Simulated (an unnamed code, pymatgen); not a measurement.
**From a powder pattern to the unit cell**

The list is the powder pattern of one crystalline phase, taken with Mo Kα (mean) X-rays, λ = 0.71073 Å. Its formula is Cd3Cu.

The pattern is calculated, not measured: kinematic powder X-ray diffraction, neutral independent atoms without anomalous dispersion, Lorentz-polarisation factor of an unpolarised beam without monochromator (pymatgen; no thermal factor). Listed are lines of intensity 1 or more between 1° and 55°.

2θ in degrees (relative intensity): 9.567 (3.5), 13.545 (3.0), 16.609 (100), 19.201 (50), 21.493 (1.8), 23.573 (1.4), 27.285 (35), 32.111 (42), 33.581 (12), 38.970 (5.4), 42.629 (16), 43.793 (14), 48.224 (10), 51.355 (11)

Q: What are the crystal system, the lattice parameters and the possible space groups?

Take 1/d² = (2 sin θ/λ)² for each line. The values are whole multiples N of one number, 0.055065 Å⁻², so the metric is cubic with N = h² + k² + l².

```
2θ (°)  1/d² (Å⁻²)   N       hkl  a = d√N (Å)
 9.567     0.05507   1       100       4.2614
13.545     0.11012   2       110       4.2616
16.609     0.16519   3       111       4.2615
19.201     0.22025   4       200       4.2615
21.493     0.27532   5       210       4.2615
23.573     0.33040   6       211       4.2614
27.285     0.44052   8       220       4.2615
32.111     0.60570  11       311       4.2616
33.581     0.66079  12       222       4.2615
38.970     0.88105  16       400       4.2615
42.629     1.04623  19       331       4.2615
43.793     1.10131  20       420       4.2615
48.224     1.32154  24       422       4.2615
51.355     1.48675  27  511, 333       4.2615
```

Cell: a = 4.2615 Å; volume 77.4 Å³.

In the true structure no condition holds for general hkl: the lattice is primitive. The space group sets no further condition on zones or rows. Absences alone leave P23, Pm-3, P432, P-43m and Pm-3m; intensities must choose among them.

In the model, 1 formula unit of Cd3Cu fills the cell, 19.3 Å³ a site, density 8.60 g/cm³.

The pattern was computed from this structure, Cd₃Cu, Pm-3m (no. 221):

```csv
site,atom,x,y,z
3c,Cd,1/2,1/2,0
1a,Cu,0,0,0
```

A made-up structure: cell and coordinates come from a PBE relaxation of a made-up starting structure.

Wall times of the underlying runs (Cd3Cu), all on 4 threads of Intel Xeon Platinum 8259CL at 2.50GHz (Skylake/Cascade Lake), shared host:

| program | run | level | atoms | k-mesh | cutoff | wall time |
| --- | --- | --- | --- | --- | --- | --- |
| pymatgen | X-ray powder pattern | – | – | – | – | 1.8 s |
| unnamed code | cell relaxation | PBE, spin-polarised | 4 | 6×6×6 | 420 eV | 8.2 s |

[Logs are printed without paths, hosts, clocks, repeated set-up lines and the standing remarks that a program may print on its own settings, such as how far it seeks lower states.]

[A formula made up here can match a known compound.]
